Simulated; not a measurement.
# From PBE to G0W0: CaI2 (2H monolayer), part 2 of 2

Wanted: the fundamental gap of CaI2 (2H monolayer) with a many-body correction, and what it costs.

PBE, then G0W0 on it, plane waves, PAW. Known limits of the many-body steps: not at the basis limit; coarse mesh for a sheet; no spin-orbit coupling.

So far. Step 3 (Bands along the symmetry lines): The gap is indirect, with the least direct gap 0.17 eV higher.

**4. One-shot GW**

G0W0 replaces the xc potential by the self-energy, built once from these orbitals. Only a window of levels is corrected, while the sums run over the empty bands that the input names.

This step: G0W0 on PBE, plane waves, PAW.

The input, input.yaml:

```yaml
crystal:
  lattice:
    - [4.3768936051, 0.0, 0.0]
    - [-2.1884468026, 3.7905010517, 0.0]
    - [0.0, 0.0, 31.0]
  atoms:
    - { symbol: Ca, position: [0.3333333333, 0.6666666667, 0.5] }
    - { symbol: I, position: [0.6666666667, 0.3333333333, 0.5627600542] }
    - { symbol: I, position: [0.6666666667, 0.3333333333, 0.4372399458] }
  periodic: [true, true, false]
kpoints:
  mp_grid: { grid: [6, 6, 1] }
hamiltonian:
  xc: pbe
scf:
  occupations: { method: fixed }
  convergence: { dr2_threshold: 1.0e-10 }
gw:
  n_empty_bands: 683
  ecut_chi: 70.0
  qp_bands: [v2, c2]
  qp_kpoints: band_edges
  screening: { model: contour_deformation }
```

Command:

```console
$ dft run input.yaml --threads 4 --pin off --max-ram 13824MiB --backend cpu --events-out ev --progress --plain --runs-dir out
```

Numbers of over 12 decimals in the logs are rounded to 6 here.

What it wrote:

```text
[...]
Crystal: 3 atoms, lattice volume = 514.309 Å³
Basis set: ecut = 420 eV, 10129 PW (Γ)
Bands: 27, of which v1, the nominal top of the filled ones, is band 22 counted from 1 (21 counted from 0)
Symmetry: 12 space group operations
[...]
k-points: 7 of 36 (time reversal used)
[...]
SCF iter   1: F=—  HF=-16847.296071 eV  |F-HF|=—  |Δ(HF+E_count)|=         —  Δρ=7.02e-4  dr2=8.83e-3  ethr=1.77e-3  ⟨swp⟩=12.0  Hψ=1307  notcnv=0  defer=20
[...]
SCF iter   9: F=-16847.296185 eV  HF=-16847.296185 eV  |F-HF|=5.46e-11  |Δ(HF+E_count)|=  1.38e-10  Δρ=4.08e-8  dr2=1.38e-11  ethr=1.00e-12  ⟨swp⟩=23.9  Hψ=1480  notcnv=0
SCF 1 converged in 9 iterations: F = -16847.296185 eV  dr2 = 1.38e-11
[...]
G₀W₀ screening: q 1/7
[... further progress lines ...]
SCF converged after 9 iterations
Free energy (F): -16847.296185 eV
[...]
Internal energy: -16847.296185 eV  (E = F + TS)
E sigma→0 (E₀):  -16847.296185 eV
Fermi energy:    -6.726299 eV
[...]
--- Band table (eV; the first three rows and the last of 7) ---
  k-point 0: bands = [... 18 lower, -7.0346, -7.0346, -6.7263, -6.7263, -2.5416, -2.3895, -1.8879, -1.8879, ... 1 higher]
  k-point 1: bands = [... 18 lower, -7.2755, -7.0988, -7.0002, -6.8870, -2.7342, -1.8291, -1.8019, -1.7869, ... 1 higher]
  k-point 2: bands = [... 18 lower, -8.0931, -7.2248, -7.1686, -6.9364, -3.2417, -1.6086, -1.4748, -1.4703, ... 1 higher]
  k-point 6: bands = [... 18 lower, -8.2565, -8.2111, -7.9125, -6.8817, -2.7821, -1.7814, -1.1579, -1.0192, ... 1 higher]
--- G₀W₀: contour deformation, 6 samples at zero and on the imaginary axis and 2 off it, 36 q-points, 683 empty bands' worth ---
  eigenvalues of the whole cell's RPA ε∞ on this k-mesh (on a slab, of 1 + 4πα/V) = 1.1684, 1.5933, 1.5933; static W/v taken at q = 0 is 0.751049
  gw.qp_kpoints: band_edges: 7 of 7 stored k-points solved, in 1 pass; an edge of the gap read off the rows below is read off those points alone
  `?` marks the rows in doubt; gw_qp.tsv's column doubts and the gw_qp event give each row's grounds
    ik  band        ε_KS         Σx   Σc(E_QP)       V_xc       Z   E_QP_lin       E_QP  E_QP is
     0    21     -6.7263   -17.4065     1.3758   -14.6713  0.7978    -8.1162    -8.0857  root
     0    22     -6.7263   -17.4065     1.3758   -14.6713  0.7978    -8.1162    -8.0857  root
     0    23     -2.5416    -5.0450    -2.8812    -8.7042  0.8380    -1.7559    -1.7636  root
     0    24     -2.3895    -6.7221    -4.2623   -12.7930  0.7899    -0.5082    -0.5809  root
     1    21     -7.0002   -16.8913     1.5446   -13.8451  0.7964    -8.5439    -8.5019  root
     1    22     -6.8870   -17.2299     1.4078   -14.4477  0.7959    -8.2938    -8.2615  root
     1    23     -2.7342    -6.3559    -3.9939   -11.9552  0.7963    -1.0765    -1.1288  root
     1    24     -1.8291    -7.1409    -4.1910   -13.1174  0.7882     0.0318    -0.0437  root
     2    21     -7.1686   -16.9971     1.4840   -14.1087  0.7922    -8.6094    -8.5730  root
     2    22     -6.9364   -16.9694     1.5041   -13.9943  0.7964    -8.4470    -8.4074  root
     2    23     -3.2417    -5.5868    -3.6943   -10.6837  0.8071    -1.8044    -1.8390  root
     2    24     -1.6086    -7.2509    -4.1611   -13.2851  0.7923     0.3441     0.2645  root
     3    21     -7.2864   -17.1037     1.6057   -14.0226  0.7914    -8.8042    -8.7618  root
     3    22     -6.8944   -17.0605     1.4821   -14.1269  0.7963    -8.3839    -8.3459  root
     3    23     -3.4069    -5.2776    -3.5568   -10.1375  0.8112    -2.0757    -2.1039  root
     3    24     -1.4536    -7.1377    -4.1454   -13.0989  0.7915     0.4392     0.3622  root
     4    21     -7.2323   -16.8317     1.5001   -13.9107  0.7918    -8.6914    -8.6533  root
     4    22     -6.9345   -17.0073     1.5158   -14.0140  0.7966    -8.4520    -8.4121  root
     4    23     -3.0111    -5.9910    -3.8834   -11.3988  0.8008    -1.4418    -1.4866  root
     4    24     -1.8060    -7.1314    -4.4486   -13.5037  0.7820     0.2143     0.1178  root
     5    21     -7.5323   -16.6786     1.6208   -13.5895  0.7876    -9.0446    -9.0006  root
     5    22     -6.8949   -17.0665     1.4822   -14.1332  0.7963    -8.3841    -8.3461  root
     5    23     -3.1142    -5.6850    -3.7530   -10.8597  0.8045    -1.6553    -1.6924  root
     5    24     -1.4976    -7.4359    -4.9702   -14.4759  0.7661     0.7084     0.5722  root ?
     6    21     -7.9125   -16.5286     1.8287   -13.1448  0.7822    -9.5241    -9.4676  root
     6    22     -6.8817   -17.0969     1.4684   -14.1890  0.7961    -8.3583    -8.3212  root
     6    23     -2.7821    -5.9514    -3.9580   -11.4108  0.7969    -1.2340    -1.2808  root
     6    24     -1.7814    -6.6740    -4.7422   -13.3474  0.7765     0.2535     0.1497  root ?
```

Wall time 14 min (4 threads of Arm Neoverse V1, shared host); peak memory 9.4 GiB; 55 min of CPU time.

Numbers from this step:

```
bands summed                                 : 705
plane waves in the screening matrix          : 625
q-points in the mesh                         : 36
G0W0 gap on the mesh                         : 5.982 eV
k of the valence top                         : 0, 0, 0
k of the conduction bottom                   : 0, -0.5, 0
starting gap on the mesh                     : 3.319 eV
Z at the valence top                         : 0.7978
Z at the conduction bottom                   : 0.8112
least direct G0W0 gap on the computed points : 6.242 eV
```

The gap on the mesh goes from 3.32 eV to 5.98 eV, a correction of +2.66 eV. Between the two edge states, bare exchange in place of the xc potential would open the gap by 7.60 eV, and correlation takes back 4.93 eV.

Limits: finite bands, cutoff and mesh; coarse mesh for a sheet; no spin-orbit coupling. v1 is the top filled band, c1 the lowest empty one. The levels before and after the correction (eV, zero at the valence-band top of each column):

```
           conduction bottom  valence top
Kohn-Sham               3.32         0.00
     G0W0               5.98         0.00
```

```
                   level  occupation  energy (eV)
Kohn-Sham        Γ v2-v1           2        0.000
Kohn-Sham           Γ c1           0        4.185
Kohn-Sham           Γ c2           0        4.337
Kohn-Sham  (0 -0.5 0) v2           2       -0.560
Kohn-Sham  (0 -0.5 0) v1           2       -0.168
Kohn-Sham  (0 -0.5 0) c1           0        3.319
Kohn-Sham  (0 -0.5 0) c2           0        5.273
     G0W0        Γ v2-v1           2        0.000
     G0W0           Γ c1           0        6.322
     G0W0           Γ c2           0        7.505
     G0W0  (0 -0.5 0) v2           2       -0.676
     G0W0  (0 -0.5 0) v1           2       -0.260
     G0W0  (0 -0.5 0) c1           0        5.982
     G0W0  (0 -0.5 0) c2           0        8.448
```

How the two edges are built up, in eV (the quasiparticle level is the starting level plus Σx plus Σc less Vxc):

```
 run               edge  start      Σx     Σc     Vxc     Z     QP
G0W0        valence top  -6.73  -17.41   1.38  -14.67  0.80  -8.09
G0W0  conduction bottom  -3.41   -5.28  -3.56  -10.14  0.81  -2.10
```

**5. Spin-orbit coupling**

The many-body steps leave out spin-orbit coupling, so its effect is taken from a two-component run, with twice the bands.

This step: DFT, PBE with spin-orbit coupling, plane waves, PAW.

input.yaml, the sections that differ from step 4:

```yaml
kpoints:
  mp_grid: { grid: [6, 6, 1] }
  band_path:
    path:
      - [0, 0, 0]
      - [0.5, 0, 0]
      - [0.3333333333333, 0.3333333333333, 0]
      - [0, 0, 0]
    npoints: 10
scf:
  occupations: { method: fixed }
  n_extra_bands: 10
magnetization:
  noncollinear: true
  spin_orbit: true
output:
  eigenvalues: true
  forces: true
  stress: true
# crystal, hamiltonian: as in step 4
# gw: removed
```

What it wrote:

```text
[...]
non-collinear run that drives no moment, with spin-orbit: no starting moment large enough to seed its density (crystal.atoms[].spin), no starting occupations that ask for one, no magnetisation constraint and no magnetic field, so the semilocal B_xc is pinned to zero
Crystal: 3 atoms, lattice volume = 514.309 Å³
Basis set: ecut = 420 eV, 10129 PW (Γ), exchange–correlation on 60×60×432 points (8 copies of the dense FFT grid, shifted against one another)
Bands: 54, of which v1, the nominal top of the filled ones, is band 44 counted from 1 (43 counted from 0)
Symmetry: 12 space group operations + 12 with time reversal
[...]
k-points: 7 of 36 (time reversal used)
Projection manifold: j_resolved (fully-relativistic pseudo-atomic orbitals)
[...]
SCF iter   1: F=—  HF=-16853.459938 eV  |F-HF|=—  |Δ(HF+E_count)|=         —  Δρ=7.02e-3  dr2=4.66e-1  dr2_m=0.00e0 (ungated)  ethr=1.04e-3  |M|=0.00e0 ∫|m|=0.00e0 μB  |m|>n=0.0e0 m-floor=0.0e0 τ_xc=0.0e0  β_m=0.30  ⟨swp⟩=3.4  Hψ=3299  notcnv=0  defer=45
[...]
spin=Noncollinear: Resta preconditioning applied to the charge; magnetization (m_x, m_y, m_z) channels mix plain (no charge-response kernel on spin).
SCF iter   2: F=—  HF=-16853.396122 eV  |F-HF|=—  |Δ(HF+E_count)|=   6.38e-2  Δρ=4.71e-3  dr2=1.85e-1  dr2_m=0.00e0 (ungated)  ethr=1.04e-3  |M|=0.00e0 ∫|m|=0.00e0 μB  |m|>n=0.0e0 m-floor=0.0e0 τ_xc=0.0e0  β_m=0.55  ⟨swp⟩=4.0  Hψ=573  notcnv=0  defer=44
[...]
SCF iter   9: F=-16853.405050 eV  HF=-16853.405050 eV  |F-HF|=2.17e-9  |Δ(HF+E_count)|=   5.79e-8  Δρ=5.52e-7  dr2=5.42e-9  dr2_m=0.00e0 (ungated)  ethr=2.27e-10  |M|=0.00e0 ∫|m|=0.00e0 μB  |m|>n=0.0e0 m-floor=0.0e0 τ_xc=0.0e0  ⟨swp⟩=29.3  Hψ=3300  notcnv=0
SCF 1 converged in 9 iterations: F = -16853.405050 eV  dr2 = 5.42e-9
[...]
SCF converged after 9 iterations
Magnetization: |M| = 0.0000 μB,  M = (+0.0000, +0.0000, +0.0000) μB
Absolute magnetization: 0.0000 μB (∫|m|)
  site 0: m = (+0.0000, +0.0000, +0.0000) μB, |m| = 0.0000 μB  (R = 1.32 Å)
  site 1: m = (+0.0000, +0.0000, +0.0000) μB, |m| = 0.0000 μB  (R = 1.32 Å)
  site 2: m = (+0.0000, +0.0000, +0.0000) μB, |m| = 0.0000 μB  (R = 1.32 Å)
Free energy (F): -16853.405050 eV
[...]
Internal energy: -16853.405050 eV  (E = F + TS)
E sigma→0 (E₀):  -16853.405050 eV
Fermi energy:    -6.383684 eV
[...]
--- Forces (eV/Å), atoms counted from 1 ---
  atom   1  Ca    -0.00000000    -0.00000000     0.00000000
  atom   2  I     -0.00000000    -0.00000000     0.00879286
  atom   3  I     -0.00000000    -0.00000000    -0.00879286
  max |Σ_I F_I| component: 3.01e-17 eV/Å
--- 2D stress c σ (N/m, compression-positive) ---
        0.031911      -0.000000       0.000000
       -0.000000       0.031911       0.000000
        0.000000       0.000000       0.000000
  P = ½ c Tr σ = 0.0319 N/m
--- Band table (eV; the first three rows and the last of 7) ---
  k-point 0: bands = [... 40 lower, -6.7215, -6.7215, -6.3837, -6.3837, -2.5320, -2.5320, -2.3769, -2.3769, ... 6 higher]
  k-point 1: bands = [... 40 lower, -6.7651, -6.7651, -6.6785, -6.6785, -2.7223, -2.7223, -1.8388, -1.8388, ... 6 higher]
  k-point 2: bands = [... 40 lower, -7.0695, -7.0695, -6.7317, -6.7317, -3.2309, -3.2309, -1.5979, -1.5979, ... 6 higher]
  k-point 6: bands = [... 40 lower, -7.8527, -7.6422, -6.8197, -6.8086, -2.8128, -2.7300, -1.7696, -1.7664, ... 6 higher]
```

It took 57 s on 4 threads; peak memory 2.1 GiB.

This step gave:

| Property | Result |
| --- | --- |
| filled bands | 44 |
| gap | 2.987 eV |
| valence top at | Γ |
| conduction bottom at | M |
| least direct gap | 3.319 eV |
| cell height | 31 Å |
| thickness between outer atoms | 3.891 Å |
| ionisation potential (top face) | 6.384 eV |
| electron affinity (top face) | 3.397 eV |

The gap stands −0.33 eV against PBE.

With spin-orbit coupling the PBE gap goes from 3.319 eV to 2.987 eV, a change of −0.333 eV, read at the same corners and edge points and on the mesh. Added to the G0W0 gap, 5.982 eV, it gives 5.649 eV.

**6. Results**

```yaml
pbe_gap: 3.32 eV, indirect
g0w0_gap_on_the_mesh: 5.98 eV, from k = Γ to k = (0.000, -0.500, 0.000)
with_the_spin_orbit_change: 5.65 eV
gw_settings: 6×6×1 mesh, 683 empty bands, screening to 70 eV
known_limits: not at the basis limit; coarse mesh for a sheet
```

**Reading.** The correction moves the gap on the mesh from 3.32 eV to 5.98 eV (+2.66 eV): the valence edge shifts by −1.36 eV and the conduction edge by +1.30 eV on the run's own scale; in a sheet such absolute shifts are far from their band limit. Z is 0.80 and 0.81 at the edges, as usual for well-defined quasiparticles. The GW step took 14 min, about 104 times the 8.1 s of the PBE step. The run is at finite bands, cutoff and mesh; with a second rung (339 bands and 42 eV gave 5.81 eV, 705 bands and 70 eV 5.98 eV), a line in one over the bands estimates the limit at 6.14 eV on this mesh. The mesh in the plane is coarse for a sheet; gap and any exciton binding can still move on denser ones.

[Paths, hosts, dates, memory and timing lines, banners, echoed tables and standing remarks are left out of the program output.]

[Logs are printed without paths, hosts, clocks, repeated set-up lines and the standing remarks that a program may print on its own settings, such as how far it seeks lower states.]

[Runs of the session that timed out or met a known fault of the program may be left out.]

[Cells called generated may have been cut or substituted from an entry of the Crystallography Open Database or the Materials Project.]

[Hosts, paths, dates, database ids (printed as entryN), source tags and the programs' standing remarks are cut or masked in the printed files.]
